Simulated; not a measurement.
# B on Ca(111): change of the work function, part 2 of 6

Wanted: Δφ(θ) for B/Ca(111), starting from the fcc site.

Plane-wave DFT, PBE, built-in PAW.

So far, work function, upper face (eV): step 2 (the clean slab) 2.95.

### 3. The covered slab, k-mesh 3×3×1, coverage 0.111 ML

System of this step: Ca36B (B/Ca(111)). The cell holds 37 atoms: 36 Ca and 1 B. Cell: a = 11.837 Å, b = 11.837 Å, c = 28.736 Å, α = 90.0°, β = 90.0°, γ = 60.0°. Vacuum lies along c.

The clean slab as it ended is repeated in the plane and the adsorbate is set on one face; the cell's size fixes the coverage, and the k-mesh shrinks with it to keep the sampling density about even. Adsorbate and upper layers relax, since the dipole depends on the height.

input.yaml reads:

```yaml
crystal:
  lattice:
    - [11.8369675171, 0.0, 0.0]
    - [5.9184837585, 10.2511145735, 0.0]
    - [0.0, 0.0, 28.7360512305]
  atoms:
    - { symbol: Ca, position: [0.0, 0.0, 0.3131954327] }
    - { symbol: Ca, position: [0.1111111111, 0.1111111111, 0.4253059825] }
    - { symbol: Ca, position: [0.2222222222, 0.2222222222, 0.5356340962] }
    - { symbol: Ca, position: [0.0, 0.0, 0.643192597] }
    - { symbol: Ca, position: [0.0, 0.3333333333, 0.3131954327] }
    - { symbol: Ca, position: [0.1111111111, 0.4444444444, 0.4253059825] }
    - { symbol: Ca, position: [0.2222222222, 0.5555555556, 0.5356340962] }
    - { symbol: Ca, position: [0.0, 0.3333333333, 0.643192597] }
    - { symbol: Ca, position: [0.0, 0.6666666667, 0.3131954327] }
    - { symbol: Ca, position: [0.1111111111, 0.7777777778, 0.4253059825] }
    - { symbol: Ca, position: [0.2222222222, 0.8888888889, 0.5356340962] }
    - { symbol: Ca, position: [0.0, 0.6666666667, 0.643192597] }
    - { symbol: Ca, position: [0.3333333333, 0.0, 0.3131954327] }
    - { symbol: Ca, position: [0.4444444444, 0.1111111111, 0.4253059825] }
    - { symbol: Ca, position: [0.5555555556, 0.2222222222, 0.5356340962] }
    - { symbol: Ca, position: [0.3333333333, 0.0, 0.643192597] }
    - { symbol: Ca, position: [0.3333333333, 0.3333333333, 0.3131954327] }
    - { symbol: Ca, position: [0.4444444444, 0.4444444444, 0.4253059825] }
    - { symbol: Ca, position: [0.5555555556, 0.5555555556, 0.5356340962] }
    - { symbol: Ca, position: [0.3333333333, 0.3333333333, 0.643192597] }
    - { symbol: Ca, position: [0.3333333333, 0.6666666667, 0.3131954327] }
    - { symbol: Ca, position: [0.4444444444, 0.7777777778, 0.4253059825] }
    - { symbol: Ca, position: [0.5555555556, 0.8888888889, 0.5356340962] }
    - { symbol: Ca, position: [0.3333333333, 0.6666666667, 0.643192597] }
    - { symbol: Ca, position: [0.6666666667, 0.0, 0.3131954327] }
    - { symbol: Ca, position: [0.7777777778, 0.1111111111, 0.4253059825] }
    - { symbol: Ca, position: [0.8888888889, 0.2222222222, 0.5356340962] }
    - { symbol: Ca, position: [0.6666666667, 0.0, 0.643192597] }
    - { symbol: Ca, position: [0.6666666667, 0.3333333333, 0.3131954327] }
    - { symbol: Ca, position: [0.7777777778, 0.4444444444, 0.4253059825] }
    - { symbol: Ca, position: [0.8888888889, 0.5555555556, 0.5356340962] }
    - { symbol: Ca, position: [0.6666666667, 0.3333333333, 0.643192597] }
    - { symbol: Ca, position: [0.6666666667, 0.6666666667, 0.3131954327] }
    - { symbol: Ca, position: [0.7777777778, 0.7777777778, 0.4253059825] }
    - { symbol: Ca, position: [0.8888888889, 0.8888888889, 0.5356340962] }
    - { symbol: Ca, position: [0.6666666667, 0.6666666667, 0.643192597] }
    - { symbol: B, position: [0.1111111111, 0.1111111111, 0.6868045673] }
kpoints:
  mp_grid: { grid: [3, 3, 1] }
hamiltonian:
  xc: pbe
scf:
  occupations: { method: fermi_dirac, width: 0.1 }
  convergence: { dr2_threshold: 1.0e-08 }
efield:
  axis: 3
  dipole_correction: true
  ramp_position: 0.97
  ramp_width: 0.06
relax:
  f_tol: 0.02
  max_steps: 60
  constraints:
    - { sites: [0, 1, 4, 5, 8, 9, 12, 13, 16, 17, 20, 21, 24, 25, 28, 29, 32, 33] }
output:
  bader: true
  write_potential: true
  write_density: true
  volumetric_format: npy
```

Launch:

```bash
$ dft run input.yaml --threads 4 --pin off --max-ram 12288MiB --backend cpu --events-out ev --progress --plain --runs-dir out
```

Numbers of over 12 decimals in the logs are rounded to 6 here.

What it wrote:

```text
[...]
Crystal: 37 atoms, lattice volume = 3486.893 Å³
Basis set: ecut = 420 eV, 68161 PW (Γ), exchange–correlation on 160×160×400 points (8 copies of the dense FFT grid, shifted against one another)
Bands: 219, of which v1, the nominal top of the filled ones, is band 182 counted from 1 (181 counted from 0)
Symmetry: 6 space group operations
[...]
k-points: 3 of 9 (time reversal used)
[...]
SCF iter   1: F=—  HF=-65554.126765 eV  |F-HF|=—  |Δ(HF+E_count)|=         —  Δρ=3.81e-3  dr2=8.90e0  ethr=1.77e-3  p=-0.219 e·Å  D=-1.14e-2 V/Å  ΔV_dip=0.33 eV  dr2_dipole=4.45e-1  V_vac-E_F(+/−)=3.23/2.90 eV  ⟨swp⟩=17.3  Hψ=4259  notcnv=0
[...]
SCF iter  10: F=-65553.825464 eV  HF=-65553.825464 eV  |F-HF|=9.46e-10  |Δ(HF+E_count)|=   2.80e-8  Δρ=2.79e-7  dr2=5.08e-9  ethr=2.75e-12  p=-0.187 e·Å  D=-9.72e-3 V/Å  ΔV_dip=0.28 eV  dr2_dipole=3.58e-11  V_vac-E_F(+/−)=3.26/2.98 eV  ⟨swp⟩=11.3  Hψ=5031  notcnv=0
SCF 1 converged in 10 iterations: F = -65553.825464 eV  dr2 = 5.08e-9
[...]
relax step   1: F+E_penalty+E_count = -65553.82546406 eV  Δ(F+E_penalty+E_count) = +0.000e0 eV  max|allowed force component| = 5.195e-1 eV/Å  Δτ_max = 0.0000 Å  (10 SCF iters, accepted)
[...]
SCF iter   1: F=—  HF=-65553.987274 eV  |F-HF|=—  |Δ(HF+E_count)|=         —  Δρ=2.33e-3  dr2=1.45e0  ethr=1.29e-4  p=-0.187 e·Å  D=-9.72e-3 V/Å  ΔV_dip=0.28 eV  dr2_dipole=2.18e-1  V_vac-E_F(+/−)=3.27/2.99 eV  ⟨swp⟩=1.3  Hψ=1820  notcnv=0
[...]
eigensolver tolerance schedule calibrated: the retry pair's looser diagonalisation under-reported the residual by θ = 0.68 (0.49/decade); ethr = c·dr2/N_el runs at the constant in force after the calibration composes with the one it found (an armed cap, an earlier calibration), c = 4.2e-3
[...]
SCF iter   2: F=—  HF=-65553.907403 eV  |F-HF|=—  |Δ(HF+E_count)|=   7.99e-2  Δρ=6.46e-4  dr2=6.06e-2  ethr=1.66e-5  p=-0.178 e·Å  D=-9.21e-3 V/Å  ΔV_dip=0.26 eV  dr2_dipole=1.15e-2  V_vac-E_F(+/−)=3.24/2.98 eV  ⟨swp⟩=3.0  Hψ=1248  notcnv=0
[...]
SCF iter  10: F=-65553.909353 eV  HF=-65553.909353 eV  |F-HF|=1.02e-10  |Δ(HF+E_count)|=   3.75e-8  Δρ=1.28e-7  dr2=1.74e-9  ethr=1.00e-12  p=-0.152 e·Å  D=-7.89e-3 V/Å  ΔV_dip=0.23 eV  dr2_dipole=3.51e-12  V_vac-E_F(+/−)=3.21/2.98 eV  ⟨swp⟩=19.0  Hψ=5290  notcnv=0
SCF 2 converged in 10 iterations: F = -65553.909353 eV  dr2 = 1.74e-9
[...]
relax step   2: F+E_penalty+E_count = -65553.90935255 eV  Δ(F+E_penalty+E_count) = -8.389e-2 eV  max|allowed force component| = 1.810e-1 eV/Å  Δτ_max = 0.1991 Å  (10 SCF iters, accepted)
[...]
SCF iter   9: F=-65553.953470 eV  HF=-65553.953470 eV  |F-HF|=1.34e-9  |Δ(HF+E_count)|=   2.17e-9  Δρ=1.80e-7  dr2=2.63e-9  ethr=1.07e-12  p=-0.114 e·Å  D=-5.93e-3 V/Å  ΔV_dip=0.17 eV  dr2_dipole=4.23e-11  V_vac-E_F(+/−)=3.15/2.98 eV  ⟨swp⟩=12.0  Hψ=5047  notcnv=0
SCF 3 converged in 9 iterations: F = -65553.953470 eV  dr2 = 2.63e-9
[...]
relax step   3: F+E_penalty+E_count = -65553.95346982 eV  Δ(F+E_penalty+E_count) = -4.412e-2 eV  max|allowed force component| = 1.863e-1 eV/Å  Δτ_max = 0.1952 Å  (9 SCF iters, accepted)
[... from here on, the SCF cycles and remarks between the steps are left out ...]
relax step   4: F+E_penalty+E_count = -65554.00656313 eV  Δ(F+E_penalty+E_count) = -5.309e-2 eV  max|allowed force component| = 2.870e-1 eV/Å  Δτ_max = 0.1950 Å  (9 SCF iters, accepted)
relax step   5: F+E_penalty+E_count = -65554.08806379 eV  Δ(F+E_penalty+E_count) = -8.150e-2 eV  max|allowed force component| = 4.684e-1 eV/Å  Δτ_max = 0.1950 Å  (9 SCF iters, accepted)
relax step   6: F+E_penalty+E_count = -65554.21231808 eV  Δ(F+E_penalty+E_count) = -1.243e-1 eV  max|allowed force component| = 6.886e-1 eV/Å  Δτ_max = 0.1950 Å  (9 SCF iters, accepted)
relax step   7: F+E_penalty+E_count = -65554.38767714 eV  Δ(F+E_penalty+E_count) = -1.754e-1 eV  max|allowed force component| = 9.209e-1 eV/Å  Δτ_max = 0.1951 Å  (9 SCF iters, accepted)
relax step   8: F+E_penalty+E_count = -65554.61472869 eV  Δ(F+E_penalty+E_count) = -2.271e-1 eV  max|allowed force component| = 1.126e0 eV/Å  Δτ_max = 0.1950 Å  (9 SCF iters, accepted)
relax step   9: F+E_penalty+E_count = -65554.88522890 eV  Δ(F+E_penalty+E_count) = -2.705e-1 eV  max|allowed force component| = 1.256e0 eV/Å  Δτ_max = 0.1950 Å  (9 SCF iters, accepted)
relax step  10: F+E_penalty+E_count = -65555.17830357 eV  Δ(F+E_penalty+E_count) = -2.931e-1 eV  max|allowed force component| = 1.263e0 eV/Å  Δτ_max = 0.1938 Å  (9 SCF iters, accepted)
relax step  11: F+E_penalty+E_count = -65555.46705441 eV  Δ(F+E_penalty+E_count) = -2.888e-1 eV  max|allowed force component| = 1.109e0 eV/Å  Δτ_max = 0.1950 Å  (9 SCF iters, accepted)
relax step  12: F+E_penalty+E_count = -65555.72142593 eV  Δ(F+E_penalty+E_count) = -2.544e-1 eV  max|allowed force component| = 7.939e-1 eV/Å  Δτ_max = 0.1950 Å  (9 SCF iters, accepted)
relax step  13: F+E_penalty+E_count = -65555.87273388 eV  Δ(F+E_penalty+E_count) = -1.513e-1 eV  max|allowed force component| = 3.382e-1 eV/Å  Δτ_max = 0.1948 Å  (10 SCF iters, accepted)
relax step  14: F+E_penalty+E_count = -65555.94186350 eV  Δ(F+E_penalty+E_count) = -6.913e-2 eV  max|allowed force component| = 1.293e-1 eV/Å  Δτ_max = 0.2000 Å  (10 SCF iters, accepted)
relax step  15: F+E_penalty+E_count = -65555.95477213 eV  Δ(F+E_penalty+E_count) = -1.291e-2 eV  max|allowed force component| = 3.347e-2 eV/Å  Δτ_max = 0.1232 Å  (10 SCF iters, accepted)
relax step  16: F+E_penalty+E_count = -65555.95501831 eV  Δ(F+E_penalty+E_count) = -2.462e-4 eV  max|allowed force component| = 2.227e-2 eV/Å  Δτ_max = 0.0119 Å  (8 SCF iters, accepted)
SCF iter   1: F=—  HF=-65555.955293 eV  |F-HF|=—  |Δ(HF+E_count)|=         —  Δρ=5.81e-5  dr2=5.89e-4  ethr=1.63e-6  p=0.047 e·Å  D=2.43e-3 V/Å  ΔV_dip=-0.07 eV  dr2_dipole=3.13e-7  V_vac-E_F(+/−)=2.93/3.00 eV  ⟨swp⟩=3.0  Hψ=1018  notcnv=0
[...]
SCF iter   6: F=-65555.955112 eV  HF=-65555.955112 eV  |F-HF|=1.14e-9  |Δ(HF+E_count)|=   2.74e-8  Δρ=2.35e-7  dr2=5.51e-9  ethr=2.75e-12  p=0.046 e·Å  D=2.40e-3 V/Å  ΔV_dip=-0.07 eV  dr2_dipole=1.78e-10  V_vac-E_F(+/−)=2.93/3.00 eV  ⟨swp⟩=8.7  Hψ=4668  notcnv=0
SCF 17 converged in 6 iterations: F = -65555.955112 eV  dr2 = 5.51e-9
relax step  17: F+E_penalty+E_count = -65555.95511172 eV  Δ(F+E_penalty+E_count) = -9.342e-5 eV  max|allowed force component| = 4.763e-3 eV/Å  Δτ_max = 0.0042 Å  (6 SCF iters, accepted)
NSCF: frozen V_eff on 3 k-points
the band table was solved once a step of the walk had ended and its energy, with any forces and stress, was formed, with the checks that follow a solve (2448 applications of the Hamiltonian). They found nothing against the state; the energy, forces and stress were not computed again (output.eigenvalues in the input reference)
[...]
SCF converged after 6 iterations
Free energy (F): -65555.955112 eV
[...]
Internal energy: -65554.243473 eV  (E = F + TS)
E sigma→0 (E₀):  -65555.099292 eV
Entropy (-TS):   -1.711639 eV (-46.261 meV/atom)
Fermi energy:    0.620679 eV
Dipole field:    D = 0.002400 V/Å  (p = 0.046248 e·Å, saw-weighted, corrected)
Work function:   Φ+ = 2.9272 eV   Φ− = 2.9962 eV
[...]
--- Forces (eV/Å), atoms counted from 1 ---
  atom   1  Ca    -0.00198268    -0.00114470     0.09737624
  atom   2  Ca    -0.00000000     0.00000000    -0.14088664
  atom   3  Ca    -0.00140135    -0.00080907     0.00119272
  atom   4  Ca     0.00412462     0.00238135    -0.00192430
  atom   5  Ca    -0.00000000     0.00228940     0.09737624
  atom   6  Ca    -0.00080304    -0.01751069    -0.08800522
  atom   7  Ca    -0.00014506     0.00008375    -0.00017990
  atom   8  Ca     0.00000000    -0.00476270    -0.00192430
  atom   9  Ca    -0.00065036     0.00037549     0.10567815
  atom  10  Ca     0.01476318     0.00945079    -0.08800522
  atom  11  Ca    -0.00000000     0.00161814     0.00119272
  atom  12  Ca     0.00008978    -0.00005183     0.00009432
  atom  13  Ca     0.00198268    -0.00114470     0.09737624
  atom  14  Ca    -0.01556622     0.00805989    -0.08800522
  atom  15  Ca     0.00000000    -0.00016750    -0.00017990
  atom  16  Ca    -0.00412462     0.00238135    -0.00192430
  atom  17  Ca    -0.00353240    -0.00203943     0.10455457
  atom  18  Ca    -0.00000000     0.00000000    -0.12745945
  atom  19  Ca     0.00014506     0.00008375    -0.00017990
  atom  20  Ca    -0.00046632    -0.00026923     0.00008914
  atom  21  Ca    -0.00000000     0.00407886     0.10455457
  atom  22  Ca    -0.01476318     0.00945079    -0.08800522
  atom  23  Ca    -0.00073732     0.00042569     0.00017732
  atom  24  Ca    -0.00000000     0.00053846     0.00008914
  atom  25  Ca     0.00000000    -0.00075098     0.10567815
  atom  26  Ca     0.01556622     0.00805989    -0.08800522
  atom  27  Ca     0.00140135    -0.00080907     0.00119272
  atom  28  Ca    -0.00000000     0.00010367     0.00009432
  atom  29  Ca     0.00353240    -0.00203943     0.10455457
  atom  30  Ca     0.00080304    -0.01751069    -0.08800522
  atom  31  Ca     0.00000000    -0.00085138     0.00017732
  atom  32  Ca     0.00046632    -0.00026923     0.00008914
  atom  33  Ca     0.00065036     0.00037549     0.10567815
  atom  34  Ca    -0.00000000     0.00000000    -0.12854693
  atom  35  Ca     0.00073732     0.00042569     0.00017732
  atom  36  Ca    -0.00008978    -0.00005183     0.00009432
  atom  37  B     -0.00000000     0.00000000     0.00370954
  max |Σ_I F_I| component: 4.00e-5 eV/Å
--- Band table (eV) ---
  k-point 0: bands = [... 178 lower, 0.5349, 0.5617, 0.5617, 0.5829, 0.6991, 0.7374, 0.7736, 0.7736, ... 33 higher]
  k-point 1: bands = [... 178 lower, 0.5414, 0.5899, 0.6185, 0.6368, 0.7005, 0.7119, 0.7219, 0.7697, ... 33 higher]
  k-point 2: bands = [... 178 lower, 0.5160, 0.5547, 0.6500, 0.6597, 0.6774, 0.6934, 0.6982, 0.7069, ... 33 higher]
--- Relaxed structure (17 steps of the walk, 17 accepted, 0 SCFs on fresh bases) ---
  F+E_penalty+E_count = -65555.95511172 eV   max|allowed force component| = 4.763e-3 eV/Å
  atoms:
    - { symbol: Ca, position: [1.1111113280699717e-11, 1.1111113280699718e-11, 0.313195] }
    - { symbol: Ca, position: [0.111111, 0.111111, 0.425306] }
    - { symbol: Ca, position: [0.217743, 0.217743, 0.538835] }
    - { symbol: Ca, position: [0.00300555, 0.00300555, 0.642192] }
    - { symbol: Ca, position: [1.1111084274872951e-11, 0.333333, 0.313195] }
    - { symbol: Ca, position: [0.111111, 0.444444, 0.425306] }
    - { symbol: Ca, position: [0.222178, 0.555578, 0.535699] }
    - { symbol: Ca, position: [0.00300555, 0.327322, 0.642192] }
    - { symbol: Ca, position: [-2.2222224060897133e-11, 0.666667, 0.313195] }
    - { symbol: Ca, position: [0.111111, 0.777778, 0.425306] }
    - { symbol: Ca, position: [0.217743, 0.897847, 0.538835] }
    - { symbol: Ca, position: [-2.3214793330117445e-5, 0.666678, 0.643128] }
    - { symbol: Ca, position: [0.333333, 1.1111113280699718e-11, 0.313195] }
    - { symbol: Ca, position: [0.444444, 0.111111, 0.425306] }
    - { symbol: Ca, position: [0.555578, 0.222178, 0.535699] }
    - { symbol: Ca, position: [0.327322, 0.00300555, 0.642192] }
    - { symbol: Ca, position: [0.333333, 0.333333, 0.313195] }
    - { symbol: Ca, position: [0.444444, 0.444444, 0.425306] }
    - { symbol: Ca, position: [0.555578, 0.555578, 0.535699] }
    - { symbol: Ca, position: [0.334925, 0.334925, 0.644289] }
    - { symbol: Ca, position: [0.333333, 0.666667, 0.313195] }
    - { symbol: Ca, position: [0.444444, 0.777778, 0.425306] }
    - { symbol: Ca, position: [0.557474, 0.887930, 0.535115] }
    - { symbol: Ca, position: [0.334925, 0.663483, 0.644289] }
    - { symbol: Ca, position: [0.666667, -2.22222043069289e-11, 0.313195] }
    - { symbol: Ca, position: [0.777778, 0.111111, 0.425306] }
    - { symbol: Ca, position: [0.897847, 0.217743, 0.538835] }
    - { symbol: Ca, position: [0.666678, -2.3214793330129554e-5, 0.643128] }
    - { symbol: Ca, position: [0.666667, 0.333333, 0.313195] }
    - { symbol: Ca, position: [0.777778, 0.444444, 0.425306] }
    - { symbol: Ca, position: [0.887930, 0.557474, 0.535115] }
    - { symbol: Ca, position: [0.663483, 0.334925, 0.644289] }
    - { symbol: Ca, position: [0.666667, 0.666667, 0.313195] }
    - { symbol: Ca, position: [0.777778, 0.777778, 0.425306] }
    - { symbol: Ca, position: [0.887930, 0.887930, 0.535115] }
    - { symbol: Ca, position: [0.666678, 0.666678, 0.643128] }
    - { symbol: B, position: [0.111111, 0.111111, 0.594092] }
--- Bader charges: 37 sites ---
  site symbol  charge [e]  shift [e]
     0     Ca     -0.0932     0.0000
     1     Ca     -0.1168     0.0000
     2     Ca      0.8524     0.0001
     3     Ca      0.7838     0.0001
     4     Ca     -0.0932     0.0000
     5     Ca      0.0585     0.0000
     6     Ca      0.1333     0.0000
     7     Ca      0.7838     0.0001
     8     Ca     -0.0907     0.0000
     9     Ca      0.0585     0.0000
    10     Ca      0.8524     0.0001
    11     Ca     -0.2947     0.0000
    12     Ca     -0.0933     0.0000
    13     Ca      0.0585     0.0000
    14     Ca      0.1333     0.0000
    15     Ca      0.7838     0.0001
    16     Ca     -0.0728     0.0000
    17     Ca     -0.0629     0.0000
    18     Ca      0.1333     0.0000
    19     Ca     -0.3242     0.0000
    20     Ca     -0.0728     0.0000
    21     Ca      0.0585     0.0000
    22     Ca     -0.0158     0.0000
    23     Ca     -0.3242     0.0000
    24     Ca     -0.0907     0.0000
    25     Ca      0.0585     0.0000
    26     Ca      0.8524     0.0001
    27     Ca     -0.2946     0.0000
    28     Ca     -0.0728     0.0000
    29     Ca      0.0585     0.0000
    30     Ca     -0.0158     0.0000
    31     Ca     -0.3241     0.0000
    32     Ca     -0.0907     0.0000
    33     Ca      0.0751     0.0000
    34     Ca     -0.0158     0.0000
    35     Ca     -0.2947     0.0000
    36      B     -2.8813     0.0006
  estimated error of the sums over rays = 7.9e-4 e
```

Elapsed: 25 min, on 4 threads of Arm Neoverse V1, shared host; peak memory 9.2 GiB; 1.7 h of CPU time.

Relaxation path:

```
step  energy less that of the first step (eV)  largest force component (eV/Å)
   1                                   0.0000                          0.5195
   2                                  -0.0839                          0.1810
   3                                  -0.1280                          0.1863
   4                                  -0.1811                          0.2870
   5                                  -0.2626                          0.4684
   6                                  -0.3869                          0.6886
   7                                  -0.5622                          0.9209
   8                                  -0.7893                          1.1259
   9                                  -1.0598                          1.2557
  10                                  -1.3528                          1.2626
  11                                  -1.6416                          1.1091
  12                                  -1.8960                          0.7939
  13                                  -2.0473                          0.3382
  14                                  -2.1164                          0.1293
  15                                  -2.1293                          0.0335
  16                                  -2.1296                          0.0223
  17                                  -2.1296                          0.0048
```

The run keeps the 6 symmetry operations that it works with, so distortions that break them were not tested.

The atoms that moved most (Å):

```
atom      dx      dy      dz  length
 B37   0.000   0.000  -2.664   2.664
 Ca3  -0.080  -0.046   0.092   0.130
Ca11   0.000   0.092   0.092   0.130
Ca27   0.080  -0.046   0.092   0.130
Ca16  -0.053   0.031  -0.029   0.068
 Ca8   0.000  -0.062  -0.029   0.068
 Ca4   0.053   0.031  -0.029   0.068
Ca32  -0.028   0.016   0.032   0.045
```

The relaxed structure:

```cif
data_structure
_symmetry_space_group_name_H-M 'P 1'
_symmetry_Int_Tables_number 1
_cell_length_a 11.8370
_cell_length_b 11.8370
_cell_length_c 28.7361
_cell_angle_alpha 90.000
_cell_angle_beta 90.000
_cell_angle_gamma 60.000
_cell_volume 3486.89
loop_
_atom_site_label
_atom_site_type_symbol
_atom_site_fract_x
_atom_site_fract_y
_atom_site_fract_z
_atom_site_occupancy
Ca1 Ca 0.00000 0.00000 0.31320 1
Ca2 Ca 0.11111 0.11111 0.42531 1
Ca3 Ca 0.21774 0.21774 0.53884 1
Ca4 Ca 0.00301 0.00301 0.64219 1
Ca5 Ca 0.00000 0.33333 0.31320 1
Ca6 Ca 0.11111 0.44444 0.42531 1
Ca7 Ca 0.22218 0.55558 0.53570 1
Ca8 Ca 0.00301 0.32732 0.64219 1
Ca9 Ca 0.00000 0.66667 0.31320 1
Ca10 Ca 0.11111 0.77778 0.42531 1
Ca11 Ca 0.21774 0.89785 0.53884 1
Ca12 Ca 0.99998 0.66668 0.64313 1
Ca13 Ca 0.33333 0.00000 0.31320 1
Ca14 Ca 0.44444 0.11111 0.42531 1
Ca15 Ca 0.55558 0.22218 0.53570 1
Ca16 Ca 0.32732 0.00301 0.64219 1
Ca17 Ca 0.33333 0.33333 0.31320 1
Ca18 Ca 0.44444 0.44444 0.42531 1
Ca19 Ca 0.55558 0.55558 0.53570 1
Ca20 Ca 0.33493 0.33493 0.64429 1
Ca21 Ca 0.33333 0.66667 0.31320 1
Ca22 Ca 0.44444 0.77778 0.42531 1
Ca23 Ca 0.55747 0.88793 0.53511 1
Ca24 Ca 0.33493 0.66348 0.64429 1
Ca25 Ca 0.66667 0.00000 0.31320 1
Ca26 Ca 0.77778 0.11111 0.42531 1
Ca27 Ca 0.89785 0.21774 0.53884 1
Ca28 Ca 0.66668 0.99998 0.64313 1
Ca29 Ca 0.66667 0.33333 0.31320 1
Ca30 Ca 0.77778 0.44444 0.42531 1
Ca31 Ca 0.88793 0.55747 0.53511 1
Ca32 Ca 0.66348 0.33493 0.64429 1
Ca33 Ca 0.66667 0.66667 0.31320 1
Ca34 Ca 0.77778 0.77778 0.42531 1
Ca35 Ca 0.88793 0.88793 0.53511 1
Ca36 Ca 0.66668 0.66668 0.64313 1
B37 B 0.11111 0.11111 0.59409 1
```

This step gave:

```yaml
energy_at_zero_smearing: -65555.0993 eV
work_function_upper_face: 2.927 eV
work_function_lower_face: 2.996 eV
dipole_along_the_normal: 0.04625 e·Å
step_between_the_vacuum_levels: -0.06896 eV
```

[end of part 2 of 6]

[Logs are printed without paths, hosts, clocks, repeated set-up lines and the standing remarks that a program may print on its own settings, such as how far it seeks lower states.]

[Hosts, paths, dates, database ids (printed as entryN), source tags and the programs' standing remarks are cut or masked in the printed files.]

[Maps of the electrostatic potential energy from the program leave out the sawtooth potential of an applied field or a dipole correction, so their vacuum need not be flat; planar profiles and work functions include it.]
